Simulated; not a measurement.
**CCH3 on Mg(0001), hcp start, 2x2 cell: photoemission fingerprints**

Aim: how the adsorbate changes the work function, the valence spectrum and the core levels in CCH3 on Mg(0001), hcp start, 2x2 cell.

Main program and level: unnamed code; DFT, PBE, plane-wave PAW, default files, scalar-relativistic.

Most raw output is cut from this account.

## Step 1: Set-up

The cell holds 4 atoms: 4 Mg. Its edges and angles: a = 3.190 Å, b = 3.190 Å, c = 22.785 Å, α = 90.0°, β = 90.0°, γ = 60.0°. It derives from Mg. Vacuum lies along c.

Structure file:

```cif
data_structure
_symmetry_space_group_name_H-M 'P 1'
_symmetry_Int_Tables_number 1
_cell_length_a 3.1900
_cell_length_b 3.1900
_cell_length_c 22.7850
_cell_angle_alpha 90.000
_cell_angle_beta 90.000
_cell_angle_gamma 60.000
_cell_volume 200.80
loop_
_atom_site_label
_atom_site_type_symbol
_atom_site_fract_x
_atom_site_fract_y
_atom_site_fract_z
_atom_site_occupancy
Mg1 Mg 0.00000 0.00000 0.67084 1
Mg2 Mg 0.66667 0.66667 0.55695 1
Mg3 Mg 0.00000 0.00000 0.44305 1
Mg4 Mg 0.66667 0.66667 0.32916 1
```

## Step 2: The clean face

The clean face is the reference for what the added atoms change.

Input file input.yaml:

```yaml
crystal:
  lattice:
    - [3.19, 0.0, 0.0]
    - [1.595, 2.7626210381, 0.0]
    - [0.0, 0.0, 22.785]
  atoms:
    - { symbol: Mg, position: [0.0, 0.0, 0.670836076] }
    - { symbol: Mg, position: [0.666666667, 0.666666667, 0.556945359] }
    - { symbol: Mg, position: [0.0, 0.0, 0.443054641] }
    - { symbol: Mg, position: [0.666666667, 0.666666667, 0.329163924] }
kpoints:
  mp_grid: { grid: [18, 18, 1] }
scf:
  occupations: { method: fermi_dirac, width: 0.05 }
  n_extra_bands: 12
hamiltonian:
  xc: pbe
  pseudopotentials: { kind: paw }
output:
  forces: true
  write_potential: true
  volumetric_format: []
  dos:
    projected: true
    de: 0.05
    e_range: [-30, 12]
    method: { smearing: { sigma: 0.1, scheme: gaussian } }
efield:
  axis: 3
  dipole_correction: true
relax:
  f_tol: 0.03
  max_steps: 50
  constraints: [{ sites: [2, 3] }]
```

Started as:

```console
$ dft run input.yaml --threads 8 --pin off --max-ram 20480MiB --backend cpu --events-out ev --progress --plain --runs-dir out
```

Run time: 3.8 s. Hardware: 8 threads of Arm Neoverse V2, shared host; peak memory 0.76 GiB; 28 s of CPU time.

Relaxation path:

```csv
step,energy less that of the first step (eV),largest force component (eV/Å)
1,0.0000,0.0497
2,-0.0009,0.0137
```

Forces are held to the 6 operations that the run works with; a distortion that breaks them can't arise in this run.

The atoms that moved most (Å):

| atom | dx | dy | dz | length |
| --- | --- | --- | --- | --- |
| Mg1 | 0.000 | 0.000 | 0.030 | 0.030 |

The relaxed structure:

```cif
data_structure
_symmetry_space_group_name_H-M 'P 1'
_symmetry_Int_Tables_number 1
_cell_length_a 3.1900
_cell_length_b 3.1900
_cell_length_c 22.7850
_cell_angle_alpha 90.000
_cell_angle_beta 90.000
_cell_angle_gamma 60.000
_cell_volume 200.80
loop_
_atom_site_label
_atom_site_type_symbol
_atom_site_fract_x
_atom_site_fract_y
_atom_site_fract_z
_atom_site_occupancy
Mg1 Mg 0.00000 0.00000 0.67215 1
Mg2 Mg 0.66667 0.66667 0.55709 1
Mg3 Mg 0.00000 0.00000 0.44305 1
Mg4 Mg 0.66667 0.66667 0.32916 1
```

Numbers from this step:

```yaml
free_energy: -7694.6103 eV
energy_at_zero_smearing: -7694.6021 eV
smearing_term_ts: 0.01646 eV
fermi_energy: 0.5929 eV
symmetry_operations: 6
zero_of_energy: Fermi level
share_of_occupied_states_in_no_projected_shell: 0.2668 of the occupied states in the window
dos_at_the_fermi_level: 2.031 states/eV/cell
work_function_upper_face: 3.757 eV
work_function_lower_face: 3.760 eV
```

The DOS has structure finer than the step of the table below, so its rows give means over 0.5 eV, whole bins alone (the curve runs from -8.32 to 6.17 eV). Peaks (eV: height): total 2.27: 3.33, 2.67: 3.45, 3.38: 3.25, 4.17: 5.11, 4.47: 4.22, 4.78: 3.36, 5.38: 4.76; Mg 3s -4.33: 1.24, -3.62: 1.46, -2.83: 1.64, -2.02: 1.58, -1.62: 1.38, -1.23: 1.35, 0.88: 0.983; Mg 3p* 2.67: 3.15, 3.38: 2.97, 4.17: 4.78, 4.47: 4.08, 4.78: 3.26, 5.38: 4.57, 5.97: 4.23.

* holds the states left over by the projection beside any projected weight of its own. Table of DOS by E, zero at the Fermi level; means over each step; values in states/eV/cell:

```csv
E (eV),total,Mg 3s,Mg 3p*
-7.5,0,0,0
-7.0,0.00147,0.00146,5.5e-6
-6.5,0.253,0.252,0.00102
-6.0,0.439,0.436,0.00288
-5.5,0.739,0.730,0.00912
-5.0,0.735,0.723,0.0129
-4.5,0.942,0.912,0.0296
-4.0,1.06,1.01,0.0487
-3.5,1.23,1.15,0.0828
-3.0,1.26,1.12,0.133
-2.5,1.33,1.15,0.173
-2.0,1.63,1.30,0.332
-1.5,1.50,1.05,0.446
-1.0,1.93,0.987,0.941
-0.5,1.94,0.613,1.33
0.0,1.90,0.536,1.36
0.5,1.56,0.465,1.10
1.0,2.16,0.725,1.44
1.5,2.29,0.406,1.89
2.0,2.36,0.378,1.98
2.5,2.73,0.342,2.39
3.0,2.14,0.204,1.94
3.5,2.88,0.245,2.64
4.0,3.36,0.218,3.14
4.5,3.54,0.134,3.41
5.0,2.81,0.0767,2.73
5.5,3.78,0.159,3.62
```

The planar mean, electrostatic potential oscillates, so the rows of the table below give means over windows of 1 Å about each position, cut where the curve ends. Its maxima inside the range that stand out by 2 % of the span (Å: eV): 8.8: 0.937, 11.4: 0.989, 14.0: 1.01. Its minima: 7.5: -11.8, 10.1: -11.8, 12.7: -11.8, 15.4: -11.8.

From the Fermi level. Planar mean, electrostatic potential against z; means over each step:

z (Å), planar mean, electrostatic potential (eV) and a bar from the least value:
```
        0        3.8 ##############################
        1        3.8 ##############################
        2        3.8 ##############################
        3        3.8 ##############################
        4        3.7 ##############################
        5        3.6 ##############################
        6        2.2 ##########################
        7       -5.6 ########
        8       -5.5 ########
        9       -0.2 #####################
       10       -9.0 
       11       -1.2 ##################
       12       -3.3 #############
       13       -7.6 ###
       14        0.3 ######################
       15       -7.6 ###
       16       -3.4 #############
       17        2.7 ############################
       18        3.6 ##############################
       19        3.7 ##############################
       20        3.8 ##############################
       21        3.8 ##############################
       22        3.8 ##############################
```

Recipe: projected DOS times atomic cross section and asymmetry factor (linear light, 0° from the polarisation), occupied states only, Fermi edge at 300 K, a Lorentzian width of 0.2 eV growing by 0 eV per eV of binding energy, and a resolution of 0.6 eV. Each atom is damped by exp[−depth/(λ cos θ)], θ = 75° from the normal, λ from the universal curve. Curves are cut 10 eV under the photon energy, above any shell that the free atom's threshold puts out of reach, or at the lower edge of the window: 8.3 eV at 21.2 eV, 8.3 eV at 100 eV, 8.3 eV at 1486.7 eV and 8.3 eV at 9251.7 eV. Matrix elements of the solid and inelastic losses aren't modelled, nor non-dipole terms, which matter above 3 keV.

Share of each shell in the spectrum's area (%), by photon energy:

```
 shell  21.2 eV  100 eV  1486.7 eV  9251.7 eV
 Mg 3s     96.8    85.3       98.4       99.8
Mg 3p*      3.2    14.7        1.6        0.2
```

Cross sections used, in Mb an electron:

| shell | 21.2 eV | 100 eV | 1486.7 eV | 9251.7 eV |
| --- | --- | --- | --- | --- |
| Mg 3s | 0.12 | 0.029 | 1.8e-4 | 1.4e-6 |
| Mg 3p* | 0.039 | 0.016 | 1.3e-5 | 1.7e-8 |

At the Fermi level the DOS is 2.03 states/eV a cell.

## Step 3: Relaxation

System of this step: Mg16H3C2. The cell holds 21 atoms: 3 H, 2 C and 16 Mg. Its edges and angles: a = 6.380 Å, b = 6.380 Å, c = 25.815 Å, α = 90.0°, β = 90.0°, γ = 60.0°. It derives from Mg. How the cell was made: adsorbate; added: CCH3; site: hcp; coverage 0.25 monolayer; cell: 2x2; on one face. Regions: ad, 5 atoms (3 H and 2 C); L1, 4 atoms (4 Mg); L2, 4 atoms (4 Mg); L3, 4 atoms (4 Mg); rest, 4 atoms (4 Mg). Vacuum lies along c.

Levels and vacuum steps follow bond lengths, so the atoms are relaxed first. 8 atoms are held to stand for the bulk. A dipole correction cancels the field between unlike faces.

Input file input.yaml:

```yaml
crystal:
  lattice:
    - [6.38, 0.0, 0.0]
    - [3.19, 5.5252420761, 0.0]
    - [0.0, 0.0, 25.815]
  atoms:
    - { symbol: H, position: [0.495752717, 0.333333333, 0.709471238] }
    - { symbol: H, position: [0.173856974, 0.494412249, 0.709471238] }
    - { symbol: H, position: [0.336975105, 0.172254418, 0.709471238] }
    - { symbol: C, position: [0.33343265, 0.333333333, 0.694751114] }
    - { symbol: C, position: [0.334919778, 0.333333333, 0.636645361] }
    - { symbol: Mg, position: [0.0, 0.0, 0.592097618] }
    - { symbol: Mg, position: [0.5, 0.0, 0.592097618] }
    - { symbol: Mg, position: [0.0, 0.5, 0.592097618] }
    - { symbol: Mg, position: [0.5, 0.5, 0.592097618] }
    - { symbol: Mg, position: [0.833333333, 0.333333333, 0.491574666] }
    - { symbol: Mg, position: [0.333333333, 0.333333333, 0.491574666] }
    - { symbol: Mg, position: [0.833333333, 0.833333333, 0.491574666] }
    - { symbol: Mg, position: [0.333333333, 0.833333333, 0.491574666] }
    - { symbol: Mg, position: [0.0, 0.0, 0.391051714] }
    - { symbol: Mg, position: [0.5, 0.0, 0.391051714] }
    - { symbol: Mg, position: [0.0, 0.5, 0.391051714] }
    - { symbol: Mg, position: [0.5, 0.5, 0.391051714] }
    - { symbol: Mg, position: [0.833333333, 0.333333333, 0.290528762] }
    - { symbol: Mg, position: [0.333333333, 0.333333333, 0.290528762] }
    - { symbol: Mg, position: [0.833333333, 0.833333333, 0.290528762] }
    - { symbol: Mg, position: [0.333333333, 0.833333333, 0.290528762] }
kpoints:
  mp_grid: { grid: [6, 6, 1] }
scf:
  occupations: { method: fermi_dirac, width: 0.05 }
  n_extra_bands: 16
hamiltonian:
  xc: pbe
  pseudopotentials: { kind: paw }
output:
  forces: true
  write_potential: true
  volumetric_format: []
efield:
  axis: 3
  dipole_correction: true
relax:
  f_tol: 0.03
  max_steps: 45
  constraints: [{ sites: [13, 14, 15, 16, 17, 18, 19, 20] }]
```

The job ended after 2.9 min (8 threads; peak memory 3.9 GiB).

The steps of the relaxation:

| step | energy less that of the first step (eV) | largest force component (eV/Å) |
| --- | --- | --- |
| 1 | 0.0000 | 0.8627 |
| 2 | -0.0687 | 0.2302 |
| 3 | -0.0748 | 0.0600 |
| 4 | -0.0765 | 0.0201 |
| 5 | -0.0765 | 0.1424 |
| 6 | -0.0773 | 0.0251 |
| 7 | -0.0774 | 0.1479 |
| 8 | -0.0787 | 0.0495 |
| 9 | -0.0793 | 0.0084 |
| 10 | -0.0792 | 0.1336 |
| 11 | -0.0798 | 0.0260 |

Relaxation steps 5, 10 were tried and not accepted.

The atoms that moved most (Å):

```csv
atom,dx,dy,dz,length
H3,-0.296,0.243,0.168,0.418
H1,-0.083,-0.358,0.168,0.404
H2,0.337,0.115,0.168,0.393
C4,0.000,0.000,0.120,0.120
C5,-0.010,0.000,0.096,0.097
Mg8,0.019,-0.014,0.084,0.088
Mg7,0.003,0.024,0.084,0.088
Mg9,-0.022,-0.009,0.084,0.087
```

Numbers from this step:

* free energy: -31326.6892 eV
* energy at zero smearing: -31326.6566 eV
* smearing term TS: 0.06522 eV
* Fermi energy: 0.2880 eV
* symmetry operations: 1
* work function, upper face: 3.835 eV
* work function, lower face: 3.751 eV

The relaxation ends 3.8 meV an atom lower, with a largest force component of 0.026 eV/Å on the free atoms. Between step 2 and this run (21 atoms) the value for the work function, upper face moves from 3.76 eV to 3.84 eV (+2 %).

## Step 4: Layer-resolved bands, DOS and potential

The main run: bands along the zone's path, each state's share in the top and middle regions, the DOS and the planar potential. The cell holds 4 small cells, so the bands are unfolded.

Input file input.yaml:

```yaml
crystal:
  lattice:
    - [6.38, 0.0, 0.0]
    - [3.19, 5.5252420761, 0.0]
    - [0.0, 0.0, 25.815]
  atoms:
    - { symbol: H, position: [0.5151859705, 0.2685726407, 0.7159729331] }
    - { symbol: H, position: [0.2162886903, 0.5151795351, 0.7159685169] }
    - { symbol: H, position: [0.2685805992, 0.216278052, 0.7159697942] }
    - { symbol: C, position: [0.3333547147, 0.3333413033, 0.6993837159] }
    - { symbol: C, position: [0.3333898167, 0.3333343527, 0.6403778622] }
    - { symbol: Mg, position: [-2.85595e-05, 1.11594e-05, 0.5898782182] }
    - { symbol: Mg, position: [0.49825488, 0.0043002132, 0.5953597522] }
    - { symbol: Mg, position: [0.0043021337, 0.4974291427, 0.5953641964] }
    - { symbol: Mg, position: [0.4974254314, 0.4982951651, 0.5953562668] }
    - { symbol: Mg, position: [0.8327496112, 0.334226569, 0.4921873046] }
    - { symbol: Mg, position: [0.3333284825, 0.3333366894, 0.4894569242] }
    - { symbol: Mg, position: [0.8330184873, 0.8327538598, 0.4921879002] }
    - { symbol: Mg, position: [0.3342120751, 0.8330314477, 0.492187024] }
    - { symbol: Mg, position: [0.0, 0.0, 0.391051714] }
    - { symbol: Mg, position: [0.5, 0.0, 0.391051714] }
    - { symbol: Mg, position: [0.0, 0.5, 0.391051714] }
    - { symbol: Mg, position: [0.5, 0.5, 0.391051714] }
    - { symbol: Mg, position: [0.833333333, 0.333333333, 0.290528762] }
    - { symbol: Mg, position: [0.333333333, 0.333333333, 0.290528762] }
    - { symbol: Mg, position: [0.833333333, 0.833333333, 0.290528762] }
    - { symbol: Mg, position: [0.333333333, 0.833333333, 0.290528762] }
kpoints:
  mp_grid: { grid: [6, 6, 1] }
scf:
  occupations: { method: fermi_dirac, width: 0.05 }
  n_extra_bands: 26
hamiltonian:
  xc: pbe
  pseudopotentials: { kind: paw }
output:
  forces: true
  write_potential: true
  volumetric_format: []
  dos:
    projected:
      site_lists:
        adsorbate: [0, 1, 2, 3, 4]
        layer_1: [5, 6, 7, 8]
        layer_2: [9, 10, 11, 12]
        layer_3: [13, 14, 15, 16]
        other_layers: [17, 18, 19, 20]
    de: 0.05
    e_range: [-30, 12]
    method: { smearing: { sigma: 0.15, scheme: gaussian } }
  eigenstates:
    kpoints:
      - [0.33333333, -0.33333333, 0.0]
      - [0.25, -0.375, 0.0]
      - [0.16666667, -0.41666667, 0.0]
      - [0.08333333, -0.45833333, 0.0]
      - [0.0, 0.5, 0.0]
      - [-0.08333333, 0.45833333, 0.0]
      # [... 29 more points ...]
      - [0.25, 0.5, 0.0]
      - [0.29166667, -0.41666667, 0.0]
    e_range: [-8.0, 4.0]
    unfold:
      supercell_matrix: [[2, 0, 0], [0, 2, 0], [0, 0, 1]]
      layers:
        axis: 3
        edges: [0.13558, 0.385629, 0.405147, 0.601355, 0.617869, 0.87092]
efield:
  axis: 3
  dipole_correction: true
```

Wall time 1.8 min (8 threads); peak memory 5.6 GiB.

This step gave:

```yaml
fermi_energy: 0.2877 eV
share_of_occupied_states_in_no_projected_shell: 0.1877 of the occupied states in the window
dos_at_the_fermi_level: 8.601 states/eV/cell
```

A(k,E), total over k along the path and E. Zero: Fermi level.

Values in eV⁻¹, 12 rows by 16 columns, each cell a mean:
```
1.56 1.60 1.89 0.76 0.73 1.26 1.43 1.40 1.03 0.70 1.40 0.88 1.19 1.26 1.80 1.52
1.88 2.16 1.59 0.64 0.72 0.45 0.62 0.55 0.53 0.77 1.08 1.13 1.10 1.09 1.40 1.94
1.53 1.90 0.80 0.42 0.37 0.79 0.87 0.84 0.62 0.32 0.91 1.39 1.11 1.11 1.59 1.48
2.82 1.48 0.71 0.64 0.51 0.27 0.23 0.25 0.37 0.61 0.72 1.23 1.28 1.27 1.37 2.56
2.14 0.99 0.73 0.59 0.66 0.75 0.73 0.74 0.72 0.63 0.69 1.23 1.55 1.69 2.08 2.57
0.71 1.05 0.68 0.66 0.53 0.47 0.44 0.44 0.47 0.66 0.61 0.97 2.19 2.32 1.67 0.57
0.20 0.91 0.82 0.61 0.60 0.67 0.69 0.68 0.65 0.51 0.70 0.99 0.76 0.46 0.26 0.17
0.12 0.33 1.01 0.75 0.64 0.52 0.53 0.53 0.56 0.71 0.87 0.87 0.24 0.19 0.13 0.12
0.14 0.17 0.63 1.09 0.78 0.75 0.73 0.74 0.74 0.90 1.06 0.29 0.13 0.14 0.15 0.14
0.26 0.27 0.31 0.82 1.23 1.03 0.93 0.96 1.10 1.20 0.52 0.29 0.29 0.28 0.27 0.26
0.31 0.31 0.31 0.34 0.71 1.12 1.21 1.18 1.02 0.46 0.32 0.30 0.29 0.30 0.31 0.31
0.03 0.03 0.04 0.05 0.07 0.14 0.23 0.19 0.11 0.06 0.04 0.04 0.03 0.03 0.03 0.03
```
Columns: k along the path (Å⁻¹) from 0 to 3.11; rows upwards: E (eV) from -7.7 to 3.7.

A(k,E), top over k along the path and E. Zero: Fermi level.

Ten even steps from '_' (0.012 eV⁻¹) to '@' (0.623 eV⁻¹), each cell a mean:
```
....::::..::::--####%%@@@@@@%%%%##++----::....----::::::::::
::..::..::::--::::**@@%%%%%%%%##--........::--::....::::::::
..::::--......--::..::--====--::..--::......::....::..::....
........::......----::::....::----::......::..::::::::......
..........::____..::========--::........::::::..::..........
--::--::..::::..........::......__..::::................::--
::----::::....::::..__..__......::::::..............::----::
++==----::::::::::::::........::----::::::::....::::----==++
==----::::::....::--------------::....::------------==----==
::::..::..::::::......::::::::......::::::----====--------::
....::..::........................::::....::::----::::......
__..........__................::....__..............__..____
______........____......__......______..____________________
________........________..________..............____________
____................................................________
..................::..........::::....::....______..........
..............::............................................
::::::::::::::::::::::::::::::::::::::::::------------::::::
@@@@@@@@@@@@%%%%####**********######%%%%@@@@@@@@@@@@@@@@@@@@
............................................................
____________________________________________________________
____________________________________________________________
```
Columns: k along the path (Å⁻¹) from 0 to 3.11; rows upwards: E (eV) from -7.7 to 3.7.

(Part 1 of 3 ends here.)

[Logs are printed without paths, hosts, clocks, repeated set-up lines and the standing remarks that a program may print on its own settings, such as how far it seeks lower states.]

[Hosts, paths, dates, database ids (printed as entryN), source tags and the programs' standing remarks are cut or masked in the printed files.]

[Maps of the electrostatic potential energy from the program leave out the sawtooth potential of an applied field or a dipole correction, so their vacuum need not be flat; work functions include it.]
